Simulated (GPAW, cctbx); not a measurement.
## Bonding in (NaCl)3(CaS)3 as X-rays see it

Question: by how much does bonding change the X-ray structure factors of (NaCl)3(CaS)3, and what does a routine refinement make of it?

The cell is a (NaCl)3(CaS)3 superlattice along [001] of the rock-salt type, started at the mean lattice constant and relaxed freely, with no substrate. All numbers below are calculated.

## Step 1: Find the equilibrium geometry

The density hangs on the geometry, so cell and atoms are relaxed first, with the symmetry held. The cutoff is set higher than for the density because stress converges slowly with plane waves.

Settings: GPAW 26.7.0, PBE, 570 eV, 6×6×2 k-points (along the axes of the calculation cell), Fermi–Dirac width 0.05 eV, BFGS to 0.03 eV/Å.

```text
cell
1.0
     4.037579721    0.000000000    0.000000000
     0.000000000    4.037579721    0.000000000
     0.000000000    0.000000000   17.130000000
Na Cl Ca S
3 3 3 3
Direct
0.000000000 0.000000000 0.833333333
0.500000000 0.500000000 0.000000000
0.000000000 0.000000000 0.166666667
0.500000000 0.500000000 0.833333333
0.000000000 0.000000000 0.000000000
0.500000000 0.500000000 0.166666667
0.500000000 0.500000000 0.333333333
0.000000000 0.000000000 0.500000000
0.500000000 0.500000000 0.666666667
0.000000000 0.000000000 0.333333333
0.500000000 0.500000000 0.500000000
0.000000000 0.000000000 0.666666667
```

```console
$ OMP_NUM_THREADS=1 mpirun -n 4 gpaw python run.py > gpaw.log
```

```text
BFGS:    0      -51.465311        0.215298
BFGS:    1      -51.468105        0.184955
BFGS:    2      -51.477157        0.041125
BFGS:    3      -51.477277        0.035121
BFGS:    4      -51.477415        0.034903
BFGS:    5      -51.477744        0.022654
cell  4.0353 4.0353 17.1336  90.00 90.00 90.00
volume 279.002 A^3, largest force 0.023 eV/A, largest stress 0.11 GPa
```

After 5 steps the volume has changed by -0.1 % and the energy by -0.012 eV; the largest stress left is 0.11 GPa. It took 3.8 min on 4 cores of Arm Neoverse V2 (shared host), peak memory 1.8 GiB.

Relaxed structure: P4/mmm (no. 123), a = 4.0353 Å, b = 4.0353 Å, c = 17.1336 Å, α = 90.00°, β = 90.00°, γ = 90.00°.

| atom | mult. | x | y | z |
| --- | --- | --- | --- | --- |
| Ca1 | 2 | 1/2 | 1/2 | 0.3348 |
| Ca2 | 1 | 0 | 0 | 1/2 |
| Cl1 | 2 | 1/2 | 1/2 | 0.8349 |
| Cl2 | 1 | 0 | 0 | 0 |
| S1 | 2 | 0 | 0 | 0.3327 |
| S2 | 1 | 1/2 | 1/2 | 1/2 |
| Na1 | 2 | 0 | 0 | 0.8324 |
| Na2 | 1 | 1/2 | 1/2 | 0 |

## Step 2: Density and charge transfer

X-rays see the whole electron density, so the PAW density is rebuilt with its core regions. Subtracting spherical free atoms from the same code cancels the cores and leaves the deformation density Δρ, the part due to bonding.

Settings: PBE, 450 eV, 6×6×2 k-points (along the axes of the calculation cell), Fermi–Dirac width 0.05 eV; primitive cell of 12 atoms.

```console
$ OMP_NUM_THREADS=1 mpirun -n 4 gpaw python run.py > gpaw.log
```

```text
|iter:   1|       0s |  -51.927791 | -0.08 |       |
|iter:   2|       3s |  -51.951744 | -1.27 | -1.22 |
|iter:   3|       5s |  -51.444167 | -1.44 | -1.26 |
...
|iter:   9|      19s |  -51.386452c| -6.34 | -3.77 |
|iter:  10|      21s |  -51.386453c| -7.30 | -4.33c|
|iter:  11|      22s |  -51.386453c| -7.84c| -4.99c|
```

```text
grid (40, 40, 168)  electrons 192.000  moved by bonding 2.449 e
deformation density beyond 0.5 A of the nuclei: max 0.097, min -0.033 e/A^3
atom        x       y       z   Voronoi charge  moment
Ca1    0.5000  0.5000  0.3348      0.275       0.00
Ca2    0.0000  0.0000  0.5000      0.284       0.00
Ca3    0.5000  0.5000  0.6652      0.275       0.00
Cl4    0.5000  0.5000  0.8349     -0.197       0.00
Cl5    0.0000  0.0000  0.0000     -0.258       0.00
Cl6    0.5000  0.5000  0.1651     -0.197       0.00
S 7    0.0000  0.0000  0.3327     -0.350       0.00
S 8    0.5000  0.5000  0.5000     -0.281       0.00
S 9    0.0000  0.0000  0.6673     -0.350       0.00
Na10   0.0000  0.0000  0.8324      0.272       0.00
Na11   0.5000  0.5000  0.0000      0.254       0.00
Na12   0.0000  0.0000  0.1676      0.272       0.00
mean inner potential of superposed free atoms 12.411 V
total magnetic moment 0.000 muB
```

Deformation density in a plane through the shortest contact of the Cl atom at the origin, in 0.01 e/Å³ (clipped at ±99); x from -1.6 to 4.4 Å, y from 2.4 down to -2.4 Å:

```text
  3   0  -2  -1  -1   0  -2   0   2   4   2   0   1   4   2   0
  1  -1  -2  -2  -1  -2  -2  -1   1   2   4   5   4   2   1  -1
 -1  -1  -1  -1   0   0  -1  -1  -1   0   2   3   2   1  -1  -1
 -2  -1   0   2   3   2   1  -1  -1  -1  -1   0  -1  -1  -1  -1
 -2   0   2   4   5   4   2   1  -1  -2  -2  -1  -2  -2  -1   0
 -1   2   5   0   .   1   4   2  -1  -2   0   .   0  -2  -1   2
  0   3   5   .   .   .   4   3   0  -1   .   .   .  -1   0   2
 -1   2   5   0   .   1   4   2  -1  -2   0   .   0  -2  -1   2
 -2   0   2   4   5   4   2   1  -1  -2  -2  -1  -2  -2  -1   0
 -2  -1   0   2   3   2   1  -1  -1  -1  -1   0  -1  -1  -1  -1
 -1  -1  -1  -1   0   0  -1  -1  -1   0   2   3   2   1  -1  -1
  1  -1  -2  -2  -1  -2  -2  -1   1   2   4   5   4   2   1  -1
  3   0  -2  -1  -1   0  -2   0   2   4   2   0   1   4   2   0
```

Atoms in or within 0.15 Å of the plane: Cl (0.0, 0.0), Na (2.8, 0.0) Å. Dots mark points within about 0.45 Å of a nucleus; large values next to them are atomic features.

S gains most (-0.33 e) and Ca loses most (+0.28 e), in averages over each element's sites, which isn't the order of electronegativity: valence and coordination count too, and Voronoi cells cut space at the midplane whatever the atoms' sizes. Such charges fall far short of formal ones, since overlapping free atoms already put density on their neighbours. Along the shortest contact from the Cl atom at the map's origin, Cl–Na at 2.83 Å, Δρ is +0.01 e/Å³ at the midpoint and highest, +0.04, 0.88 Å from Cl (points within 0.5 Å of a nucleus left out): little piles up between the atoms, as in an ionic contact (the run has a band gap). At the midpoints of other shortest contacts it is +0.02 (S–Na, 2.83 Å) and +0.01 (Ca–Cl, 2.91 Å) e/Å³. Point values carry grid noise of about 0.01 e/Å³. The run needed 11 iterations, 30 s.

## Step 3: Structure factors

The Fourier components of Δρ, added to those of the free atoms, give the static X-ray structure factors; the Mott–Bethe relation turns them into the Fourier components V of the potential that fast electrons feel.

```text
static structure factors of the conventional cell: F in electrons, V (Mott-Bethe) in volts
   h  k  l      d  |F| table  |F| free   |F| DFT   change   |V| free  |V| DFT  change %
   0  0  1 17.1336    15.656    15.690    15.802    0.112     1.637    1.098    -32.9
   0  0  2  8.5668     0.756     0.758     0.762    0.004     0.047    0.042    -10.0
   0  0  3  5.7112     6.759     6.819     7.103    0.284     0.634    0.482    -24.0
   0  0  4  4.2834     1.309     1.311     1.340    0.029     0.071    0.062    -12.2
   1  0  0  4.0353     8.187     8.215     8.133   -0.083     0.477    0.500      4.6
   1  0  1  3.9278     0.002     0.003     0.000   -0.003     0.003    0.004        -
   1  0  2  3.6506    14.536    14.578    14.581    0.003     0.822    0.822     -0.1
   0  0  5  3.4267    11.384    11.446    11.847    0.401     0.851    0.773     -9.1
   1  0  3  3.2957     4.187     4.213     5.299    1.086     0.319    0.125    -60.7
   1  0  4  2.9372    17.230    17.270    17.416    0.146     0.855    0.834     -2.4
   0  0  6  2.8556   144.667   144.709   145.977    1.268     6.316    6.146     -2.7
   1  1  0  2.8534   144.734   144.775   145.990    1.214     6.317    6.154     -2.6
   1  1  1  2.8146    10.685    10.749    10.999    0.251     0.687    0.655     -4.7
   1  1  2  2.7072     0.579     0.580     0.605    0.025     0.026    0.023    -11.5
```

The largest X-ray change is +1.27 e on 006, 0.9 % of |F|. For electrons V goes as (Z − F)/g², so a change of F counts against Z − F, which is small at low angle and wherever the atoms' terms cancel: |V| of 103 moves by -60.7 % (0.32 to 0.12 V) against +25.8 % in |F|. These compare absolute values; so weak a component may also change sign. The last three rows still change by up to 1.21 e; the table stops while the angles are still low. The tabulated Hartree–Fock atoms differ from the free DFT atoms by up to 0.06 e, so the choice of reference atom matters too.

## Step 4: What a spherical-atom refinement makes of it

Routine crystallography fits spherical atoms. To see the bias, intensities are simulated from tabulated atoms plus the DFT change ΔF, so that bonding alone can misfit (9288 reflections of the full sphere, merged to the counts below, to 0.5 Å, 0.5 % proportional noise plus counting noise, assumed isotropic U as listed, Δρ smeared by the mean U) and refined with cctbx over different ranges.

| range | data | R1 | GooF | U Ca1 (true 0.0074) | U Ca2 (true 0.0074) | U Cl1 (true 0.0078) | U Cl2 (true 0.0078) | largest shift (Å) | Δρ max, min (e/Å³) |
| --- | --- | --- | --- | --- | --- | --- | --- | --- | --- |
| all data | 795 | 0.0094 | 1.05 | 0.0074 | 0.0074 | 0.0078 | 0.0078 | 0.0002 | 0.28, -0.30 |
| low resolution, d > 0.84 | 202 | 0.0082 | 1.34 | 0.0076 | 0.0076 | 0.0077 | 0.0080 | 0.0009 | 0.11, -0.12 |
| high order, d < 0.75 | 524 | 0.0107 | 0.92 | 0.0074 | 0.0075 | 0.0078 | 0.0078 | 0.0002 | 0.25, -0.22 |
| occupancies free, d > 0.7 | 324 | 0.0084 | 1.18 | 0.0073 | 0.0075 | 0.0079 | 0.0079 | 0.0007 | 0.15, -0.15 |

With all data GooF is 1.05, diluted by the many high-angle data; the misfit shows at low resolution; the top residual peak lies 0.96 Å from S and 1.87 Å from Ca. No U is off by more than 3 s.u. at low resolution. With Ca1 held at 1 and the scale free, the other occupancies refine to Ca2 1.004(0.004), Cl1 1.008(0.003), Cl2 1.006(0.003) and S1 1.009(0.003), on sites that are all full: they absorb part of the misfit, and only ratios to the fixed site mean anything.

## Step 5: Answer

Bonding moves 2.45 e in the primitive cell of (NaCl)3(CaS)3 and changes the structure factors of the conventional cell in the table above by at most 1.27 e (006, 0.9 %), and among reflections above 2 % of the strongest by up to 25.8 % (103). The shortest bond, Cl–Na, has Δρ = +0.01 e/Å³ at its midpoint, which with the charge transfer marks a mainly ionic contact. With all data GooF is 1.05, diluted by the many high-angle data. Limits: static density, frozen cores, no spin–orbit coupling.

[Outputs are excerpts: Python notices, other lines and further rows are left out; steps that failed or that the build refused (PBEsol, TPSS) are not shown.]

[Logs are printed without paths, hosts, clocks, repeated set-up lines and the standing remarks that a program may print on its own settings, such as how far it seeks lower states.]
